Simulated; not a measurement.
# Dielectric response of AlP (110) films, part 4 of 5

How well do thin zincblende AlP (110) films screen a perpendicular field?

Plane-wave DFT, PBE, built-in PAW (the session's first sound run).

So far. Step 14 (Response with the atoms held, 16 atoms, units 8): The induced dipole is that of a conductor 14.57 Å thick. Step 15 (Relaxing the film, 24 atoms, units 12): The gap is 1.18 eV, with the valence edge 5.64 eV and the conduction edge 4.46 eV under the upper vacuum level.

### Step 17. The relaxed film, single point, 24 atoms, units 12

The next thickness, treated alike, so that differences show the interior and the faces cancel.

input.yaml reads:

```yaml
crystal:
  lattice:
    - [3.86080303, 0.0, 0.0]
    - [0.0, 5.46, 0.0]
    - [0.0, 0.0, 39.234416639]
  atoms:
    - { symbol: Al, position: [0.5, 0.5642067521, 0.2370649894] }
    - { symbol: P, position: [0.0, 0.7692742911, 0.2205823805] }
    - { symbol: Al, position: [0.0, -0.0132752513, 0.2730620351] }
    - { symbol: P, position: [0.5, 0.2396897484, 0.2760004068] }
    - { symbol: Al, position: [0.5, 0.4914553231, 0.3259887288] }
    - { symbol: P, position: [0.0, 0.7458393876, 0.324585134] }
    - { symbol: Al, position: [0.0, -0.0097151012, 0.3748576166] }
    - { symbol: P, position: [0.5, 0.2426484901, 0.3755637034] }
    - { symbol: Al, position: [0.5, 0.4915502565, 0.4253264173] }
    - { symbol: P, position: [0.0, 0.7436409619, 0.4249792092] }
    - { symbol: Al, position: [0.0, -0.0087159822, 0.4749249457] }
    - { symbol: P, position: [0.5, 0.2434011485, 0.4751645565] }
    - { symbol: Al, position: [0.5, 0.4912840174, 0.5250750521] }
    - { symbol: P, position: [0.0, 0.7434011495, 0.5248354469] }
    - { symbol: Al, position: [0.0, -0.0084497465, 0.5746735808] }
    - { symbol: P, position: [0.5, 0.2436409615, 0.5750207937] }
    - { symbol: Al, position: [0.5, 0.4902848945, 0.6251423819] }
    - { symbol: P, position: [0.0, 0.7426484893, 0.6244362979] }
    - { symbol: Al, position: [0.0, -0.0085446833, 0.6740112703] }
    - { symbol: P, position: [0.5, 0.2458393845, 0.6754148662] }
    - { symbol: Al, position: [0.5, 0.4867247404, 0.7269379642] }
    - { symbol: P, position: [0.0, 0.7396897422, 0.7239995934] }
    - { symbol: Al, position: [0.0, 0.0642067439, 0.76293501] }
    - { symbol: P, position: [0.5, 0.2692742819, 0.7794176193] }
kpoints:
  mp_grid: { grid: [8, 6, 1] }
hamiltonian:
  xc: pbe
scf:
  occupations: { method: fixed }
  convergence: { dr2_threshold: 1.0e-09 }
efield:
  axis: 3
  dipole_correction: true
  ramp_position: 0.97
  ramp_width: 0.06
output:
  eigenvalues: true
  dos: { projected: true, e_range: [-7, 7] }
  write_potential: true
  write_density: true
  volumetric_format: npy
checkpoint:
  write: end12.run
  compress: false
  write_wavefunctions: false
```

Launch:

```sh
$ dft run input.yaml --threads 4 --pin off --max-ram 12288MiB --backend cpu --events-out ev --progress --plain --runs-dir out
```

Numbers of over 12 decimals in the logs are rounded to 6 here.

The log of the run:

```text
[...]
Crystal: 24 atoms, lattice volume = 827.061 Å³
Basis set: ecut = 420 eV, 16189 PW (Γ)
Bands: 72, of which v1, the nominal top of the filled ones, is band 48 counted from 1 (47 counted from 0)
Symmetry: 2 space group operations
k-points: 20 of 48 (time reversal used)
[...]
k-point 0: bands = [... 44 lower, 0.5977, 0.6164, 0.6793, 0.7102, 2.3541, 2.5883, 2.8897, 3.1928, ... 20 higher]
  k-point 1: bands = [... 44 lower, 0.4900, 0.4921, 0.4953, 0.5078, 2.5143, 2.7404, 3.0446, 3.3598, ... 20 higher]
  k-point 2: bands = [... 44 lower, 0.1120, 0.1191, 0.3407, 0.3547, 2.9291, 3.1118, 3.4144, 3.6312, ... 20 higher]
  k-point 19: bands = [... 44 lower, -0.1093, -0.1092, 0.2959, 0.2959, 2.9155, 2.9155, 3.7088, 3.7088, ... 20 higher]
[key lines of the parts left out:]
SCF converged after 10 iterations
Free energy (F): -15530.917881 eV
Fermi energy:    0.710199 eV
Dipole field:    D = 0.000011 V/Å  (p = 0.000048 e·Å, saw-weighted, corrected)
Work function:   Φ+ = 5.6361 eV   Φ− = 5.6365 eV
```

Run time: 51 s. Hardware: 4 threads of Arm Neoverse V2, shared host; peak memory 2.2 GiB.

Running mean over 1.93 Å of the planar mean; the ramp of the sawtooth is left out. Table of electron's electrostatic potential energy less the highest filled level by z:

z (Å), electron's electrostatic potential energy less the highest filled level (eV) and a bar from the least value:
```
        4       5.64 ##############################
        5       5.63 ##############################
        6       5.60 ##############################
        7       5.01 ############################
        8       0.91 ##############
        9      -2.25 ####
       10      -3.14 #
       11      -3.15 #
       12      -2.72 ##
       13      -2.79 ##
       14      -2.72 ##
       15      -2.82 ##
       16      -2.78 ##
       17      -2.81 ##
       18      -2.77 ##
       19      -2.81 ##
       20      -2.78 ##
       21      -2.81 ##
       22      -2.78 ##
       23      -2.79 ##
       24      -2.80 ##
       25      -2.78 ##
       26      -2.75 ##
       27      -2.70 ##
       28      -2.95 #
       29      -3.38 
       30      -2.56 ###
       31      -0.14 ###########
       32       4.45 ##########################
       33       5.56 ##############################
       34       5.63 ##############################
       35       5.64 ##############################
```

The gap is 1.18 eV, with the valence edge 5.64 eV and the conduction edge 4.46 eV under the upper vacuum level.

### Step 18. Atoms held, 24 atoms, units 12, field 0.05 V/Å

Edit input.yaml of step 17 so:

```diff
@@ -36,3 +36,3 @@
   occupations: { method: fixed }
-  convergence: { dr2_threshold: 1.0e-09 }
+  convergence: { dr2_threshold: 1.0e-10 }
 efield:
@@ -42,5 +42,4 @@
   ramp_width: 0.06
+  amplitude: 0.05
 output:
-  eigenvalues: true
-  dos: { projected: true, e_range: [-7, 7] }
   write_potential: true
@@ -48,5 +47 @@
   volumetric_format: npy
-checkpoint:
-  write: end12.run
-  compress: false
-  write_wavefunctions: false
```

The log of the run:

```text
[...]
Crystal: 24 atoms, lattice volume = 827.061 Å³
Basis set: ecut = 420 eV, 16189 PW (Γ)
Bands: 72, of which v1, the nominal top of the filled ones, is band 48 counted from 1 (47 counted from 0)
Symmetry: 2 space group operations
k-points: 20 of 48 (time reversal used)
[...]
k-point 0: bands = [... 44 lower, 0.5939, 0.6249, 0.6692, 0.7299, 2.3486, 2.5903, 2.8906, 3.1852, ... 20 higher]
  k-point 1: bands = [... 44 lower, 0.4735, 0.4739, 0.5295, 0.5314, 2.5084, 2.7429, 3.0454, 3.3517, ... 20 higher]
  k-point 2: bands = [... 44 lower, 0.1235, 0.1555, 0.2975, 0.3988, 2.9203, 3.1173, 3.4150, 3.5899, ... 20 higher]
  k-point 19: bands = [... 44 lower, -0.1326, -0.0780, 0.2404, 0.3518, 2.8596, 2.9707, 3.6970, 3.7182, ... 20 higher]
[key lines of the parts left out:]
SCF converged after 14 iterations
Free energy (F): -15530.921003 eV
Fermi energy:    0.729887 eV
Dipole field:    D = 0.027325 V/Å  (p = 0.124891 e·Å, saw-weighted, corrected)
```

The job ended after 56 s (4 threads; peak memory 2.2 GiB; 3.7 min of CPU time).

The dipole is 0.125 e·Å, and the gap on the mesh 1.104 eV.

### Step 19. Atoms held, 24 atoms, units 12, field -0.05 V/Å

Edit input.yaml of step 18 so:

```diff
@@ -42,3 +42,3 @@
   ramp_width: 0.06
-  amplitude: 0.05
+  amplitude: -0.05
 output:
```

The log of the run:

```text
[...]
Crystal: 24 atoms, lattice volume = 827.061 Å³
Basis set: ecut = 420 eV, 16189 PW (Γ)
Bands: 72, of which v1, the nominal top of the filled ones, is band 48 counted from 1 (47 counted from 0)
Symmetry: 2 space group operations
k-points: 20 of 48 (time reversal used)
[...]
k-point 0: bands = [... 44 lower, 0.5939, 0.6249, 0.6692, 0.7299, 2.3486, 2.5903, 2.8906, 3.1852, ... 20 higher]
  k-point 1: bands = [... 44 lower, 0.4735, 0.4739, 0.5295, 0.5314, 2.5084, 2.7429, 3.0454, 3.3517, ... 20 higher]
  k-point 2: bands = [... 44 lower, 0.1235, 0.1555, 0.2975, 0.3988, 2.9203, 3.1173, 3.4150, 3.5899, ... 20 higher]
  k-point 19: bands = [... 44 lower, -0.1326, -0.0780, 0.2403, 0.3518, 2.8596, 2.9707, 3.6970, 3.7182, ... 20 higher]
[key lines of the parts left out:]
SCF converged after 14 iterations
Free energy (F): -15530.921003 eV
Fermi energy:    0.729885 eV
Dipole field:    D = -0.027324 V/Å  (p = -0.124886 e·Å, saw-weighted, corrected)
```

It took 56 s on 4 threads; peak memory 2.2 GiB.

The dipole is -0.125 e·Å, and the gap on the mesh 1.104 eV.

### Step 20. Response with the atoms held, 24 atoms, units 12

This step: plane-wave DFT, PBE, built-in PAW; response to a field along the normal, atoms held.

Local field over the applied field, running mean. From the potentials at -0.05 and 0.05 V/Å; running mean over 1.93 Å, taken twice. Local field over applied field against z:

```tsv
z (Å)	local field over applied field
4	0.999
5	0.989
6	0.931
7	0.732
8	0.410
9	0.162
10	0.0955
11	0.110
12	0.114
13	0.113
14	0.117
15	0.121
16	0.121
17	0.121
18	0.122
19	0.122
20	0.122
21	0.122
22	0.122
23	0.121
24	0.121
25	0.118
26	0.114
27	0.114
28	0.113
29	0.0970
30	0.132
31	0.338
32	0.663
33	0.900
34	0.983
```

The induced dipole is that of a conductor 21.44 Å thick.

### Step 21. Field on, atoms free, 24 atoms, units 12, field 0.05 V/Å

This step: plane-wave DFT, PBE, built-in PAW.

The same pair of relaxations in the field for this thickness.

Edit input.yaml of step 19 so:

```diff
@@ -42,3 +42,6 @@
   ramp_width: 0.06
-  amplitude: -0.05
+  amplitude: 0.05
+relax:
+  f_tol: 0.0006
+  max_steps: 70
 output:
```

The log of the run:

```text
[...]
Crystal: 24 atoms, lattice volume = 827.061 Å³
Basis set: ecut = 420 eV, 16189 PW (Γ), exchange–correlation on 54×80×540 points (8 copies of the dense FFT grid, shifted against one another)
Bands: 72, of which v1, the nominal top of the filled ones, is band 48 counted from 1 (47 counted from 0)
Symmetry: 2 space group operations
k-points: 20 of 48 (time reversal used)
[...]
- { symbol: Al, position: [0.5, 0.490229, 0.625153] }
    - { symbol: P, position: [0.0, 0.742592, 0.624425] }
    - { symbol: Al, position: [0.0, -0.00860823, 0.674027] }
    - { symbol: P, position: [0.5, 0.245769, 0.675395] }
    - { symbol: Al, position: [0.5, 0.486623, 0.726947] }
    - { symbol: P, position: [0.0, 0.739638, 0.723995] }
    - { symbol: Al, position: [0.0, 0.064134, 0.762970] }
    - { symbol: P, position: [0.5, 0.269292, 0.779406] }
[key lines of the parts left out:]
SCF converged after 7 iterations
Free energy (F): -15530.921021 eV
Fermi energy:    0.723578 eV
Dipole field:    D = 0.028087 V/Å  (p = 0.128375 e·Å, saw-weighted, corrected)
```

It took 1.7 min on 4 threads; peak memory 1.8 GiB; 6.6 min of CPU time.

Hardly anything moved in the relaxation; the energy changed by under 0.2 meV an atom.

The relaxation took 3 steps and lowered the energy by 8.8e-5 eV; the largest force on the free atoms ends at 2.8e-4 eV/Å.

The dipole is 0.128 e·Å, and the gap on the mesh 1.121 eV.

### Step 22. Field on, atoms free, 24 atoms, units 12, field -0.05 V/Å

The opposite sign, again from the field-free geometry; the difference of the two cancels what relaxes without a field.

Edit input.yaml of step 21 so:

```diff
@@ -42,3 +42,3 @@
   ramp_width: 0.06
-  amplitude: 0.05
+  amplitude: -0.05
 relax:
```

The log of the run:

```text
[...]
Crystal: 24 atoms, lattice volume = 827.061 Å³
Basis set: ecut = 420 eV, 16189 PW (Γ), exchange–correlation on 54×80×540 points (8 copies of the dense FFT grid, shifted against one another)
Bands: 72, of which v1, the nominal top of the filled ones, is band 48 counted from 1 (47 counted from 0)
Symmetry: 2 space group operations
k-points: 20 of 48 (time reversal used)
[...]
- { symbol: Al, position: [0.5, 0.490339, 0.625134] }
    - { symbol: P, position: [0.0, 0.742701, 0.624450] }
    - { symbol: Al, position: [0.0, -0.00848465, 0.673997] }
    - { symbol: P, position: [0.5, 0.245905, 0.675437] }
    - { symbol: Al, position: [0.5, 0.486831, 0.726931] }
    - { symbol: P, position: [0.0, 0.739754, 0.724009] }
    - { symbol: Al, position: [0.0, 0.064334, 0.762909] }
    - { symbol: P, position: [0.5, 0.269309, 0.779435] }
[key lines of the parts left out:]
SCF converged after 7 iterations
Free energy (F): -15530.921021 eV
Fermi energy:    0.723575 eV
Dipole field:    D = -0.028085 V/Å  (p = -0.128365 e·Å, saw-weighted, corrected)
```

Elapsed: 100 s, on 4 threads; peak memory 1.8 GiB.

No atom moved by 0.005 Å in the relaxation.

The relaxation took 3 steps and lowered the energy by 8.8e-5 eV; the largest force on the free atoms ends at 2.8e-4 eV/Å.

The dipole is -0.128 e·Å, and the gap on the mesh 1.121 eV.

### Step 23. Response with the atoms relaxed, 24 atoms, units 12

This step: plane-wave DFT, PBE, built-in PAW; response to a field along the normal, atoms relaxed.

This step gave:

| Item | Value |
| --- | --- |
| equivalent conductor thickness p/(ε₀AE) | 22.04 Å |
| inner field over outer field | 0.09613 |
| local ε in the middle | 10.40 |

Local field over the applied field, running mean. From the potentials at -0.05 and 0.05 V/Å; running mean over 1.93 Å, taken twice. The local field over applied field by z:

z (Å), local field over applied field and a bar:
```
        4      0.999 ##############################
        5      0.989 ##############################
        6      0.927 ############################
        7      0.735 ######################
        8      0.425 ############
        9      0.119 ###
       10      0.027 
       11      0.087 ##
       12      0.113 ###
       13      0.104 ##
       14      0.087 ##
       15      0.090 ##
       16      0.098 ##
       17      0.096 ##
       18      0.093 ##
       19      0.096 ##
       20      0.097 ##
       21      0.093 ##
       22      0.094 ##
       23      0.099 ##
       24      0.095 ##
       25      0.086 ##
       26      0.095 ##
       27      0.112 ###
       28      0.101 ##
       29      0.037 
       30      0.074 #
       31      0.347 ##########
       32      0.671 ####################
       33      0.893 ###########################
       34      0.983 ##############################
```

The induced dipole is that of a conductor 22.04 Å thick.

### Step 24. Electronic ε from the series

This step: plane-wave DFT, PBE, built-in PAW; permittivity from the thickness series, atoms held.

Each added layer adds t(1 − 1/ε) to the dipole term, so the slope against thickness gives ε without a choice of where the film ends.

This step gave:

```yaml
slope: 0.8776
intercept_of_the_fit: 2.200 Å
eps_of_the_interior: 8.168
```

Table of equivalent conductor thickness by distance between the outer atoms:

```tsv
distance between the outer atoms (Å)	equivalent conductor thickness (Å)
8.21	9.40
14.10	14.6
21.93	21.4
```

By hand, from the thinnest and the thickest film: slope = (21.441 − 9.401) / (21.926 − 8.206) = 0.878, so ε = 1/(1 − 0.878) = 8.17.

### Step 25. Static ε from the series

This step: plane-wave DFT, PBE, built-in PAW; permittivity from the thickness series, atoms relaxed.

The same fit for the relaxed films. The nearer its slope lies to 1, the more ε hangs on small errors.

This step gave:

- slope: 0.9028
- intercept of the fit: 2.244 Å
- ε of the interior: 10.29

Table of equivalent conductor thickness by distance between the outer atoms:

```tsv
distance between the outer atoms (Å)	equivalent conductor thickness (Å)
8.21	9.65
21.93	22.0
```

By hand, from the thinnest and the thickest film: slope = (22.039 − 9.653) / (21.926 − 8.206) = 0.903, so ε = 1/(1 − 0.903) = 10.3. One nm of such a film has the capacitance of 3.9/10.3 = 0.38 nm of SiO₂ (its equivalent oxide thickness).

### Step 26. The bulk crystal

This step: plane-wave DFT, PBE, built-in PAW.

System of this step: zincblende AlP. It takes space group F-43m (No. 216, cubic). Conventional cell: a = 5.460 Å, b = 5.460 Å, c = 5.460 Å, α = 90.00°, β = 90.00°, γ = 90.00°. Nearest to Al lie 4 P at 2.36 Å. P has 4 Al at 2.36 Å nearest. Farther neighbours are not listed.

Band edges are better read in the bulk than in a thin slab, where confinement and surface states shift them. The bulk run gives them against its mean potential.

input.yaml reads:

```yaml
crystal:
  lattice:
    - [0.0, 2.73, 2.73]
    - [2.73, 0.0, 2.73]
    - [2.73, 2.73, 0.0]
  atoms:
    - { symbol: Al, position: [0.0, 0.0, 0.0] }
    - { symbol: P, position: [0.25, 0.25, 0.25] }
kpoints:
  mp_grid: { grid: [10, 10, 10] }
  band_path: { path: [VBM, CBM], npoints: 1 }
hamiltonian:
  xc: pbe
scf:
  occupations: { method: fixed }
  convergence: { dr2_threshold: 1.0e-09 }
output:
  eigenvalues: true
checkpoint:
  write: bulk.run
  compress: false
  write_wavefunctions: false
```

The log of the run:

```text
[...]
Crystal: 2 atoms, lattice volume = 40.693 Å³
Basis set: ecut = 420 eV, 821 PW (Γ)
Bands: 8, of which v1, the nominal top of the filled ones, is band 4 counted from 1 (3 counted from 0)
Symmetry: 24 space group operations
[...]
k-points: 47 of 1000 (time reversal used)
[...]
SCF iter   1: F=—  HF=-1294.436837 eV  |F-HF|=—  |Δ(HF+E_count)|=         —  Δρ=1.26e-3  dr2=1.06e-3  ethr=1.77e-3  ⟨swp⟩=5.3  Hψ=2751  notcnv=0  defer=85
[...]
SCF iter   7: F=-1294.436640 eV  HF=-1294.436640 eV  |F-HF|=2.30e-11  |Δ(HF+E_count)|=  4.19e-10  Δρ=2.58e-7  dr2=3.68e-11  ethr=1.25e-11  ⟨swp⟩=5.9  Hψ=2130  notcnv=0
SCF 1 converged in 7 iterations: F = -1294.436640 eV  dr2 = 3.68e-11
[...]
SCF converged after 7 iterations
Free energy (F): -1294.436640 eV
[...]
Internal energy: -1294.436640 eV  (E = F + TS)
E sigma→0 (E₀):  -1294.436640 eV
Fermi energy:    5.044102 eV
[...]
--- Band table (eV; the first three rows and the last of 47) ---
[...]
```

The job ended after 1.1 s (4 threads; peak memory 0.29 GiB; 3.5 s of CPU time).

Numbers from this step:

```yaml
gap_on_the_k_mesh: 1.582 eV
gap_along_the_path: 1.582 eV
smallest_direct_gap_along_the_path: 3.308 eV
gap_the_smaller_of_path_and_mesh: 1.582 eV
```

The gap is 1.58 eV.

### Step 27. Band edges against the vacuum, levels PBE

This step: plane-wave DFT, PBE, built-in PAW; band edges against the vacuum, bulk levels by PBE.

System of this step: AlP (110), 12 units. The cell holds 24 atoms: 12 Al and 12 P. Its edges and angles: a = 3.861 Å, b = 5.460 Å, c = 39.234 Å, α = 90.0°, β = 90.0°, γ = 90.0°. It derives from AlP (zincblende AlP). Vacuum lies along c.

The averaged potential in the middle of the thickest slab ties the bulk's levels to the vacuum level.

align.yaml reads:

```yaml
surface:
  bulk: { run: bulk.run }
  slab: { run: end12.run, axis: 3 }
  face: plus
  period: 1.9304
```

Launch:

```sh
$ dft align-bands align.yaml -- --threads 4 --pin off
```

The log of the run:

```text
plus face
ionisation energy 5.577 eV
electron affinity 3.995 eV
  bulk: levels by pbe on the potential of pbe; from 18.65 to 20.58 Å its average varies by 0.0789 eV and climbs by -0.0000; the bulk's density to 1.44 % (its layers are strained against the bulk's: take a thicker slab or side, or run the bulk at their strain)
  vacuum: slopes by 0.0000 eV/Å; line-up 8.4343 eV
  the slab's own level stands -0.059 eV from the bulk's
  of the slab's run: its band edges are its mesh's, and a band can turn off it. A run with kpoints.band_path: { path: [VBM, CBM], npoints: 1 } finds the zone's; the potential's macroscopic average varies by 0.0789 eV from 18.652 to 20.582 Å, more than 0.03 eV: the crystal is too thin there to have an interior, or the window reaches out of it, or the period is not the layers'
```

The job ended after 0.05 s (4 threads).

This step gave:

```yaml
ionisation_energy: 5.577 eV
electron_affinity: 3.995 eV
slab_level_shift: -0.05902 eV
```

Check by hand: ionisation energy less affinity, 5.58 − (4.00) = 1.58 eV, is the bulk gap at this level.

The program warns that the averaged potential varies by 0.08 eV in the slab's middle, which these edges carry as an error.

(Part 4 of 5 ends here.)

[Logs are printed without paths, hosts, clocks, repeated set-up lines and the standing remarks that a program may print on its own settings, such as how far it seeks lower states.]

[Hosts, paths, dates, database ids (printed as entryN), source tags and the programs' standing remarks are cut or masked in the printed files.]

[Maps of the electrostatic potential energy from the program leave out the sawtooth potential of an applied field or a dipole correction, so their vacuum need not be flat; planar profiles and work functions include it.]
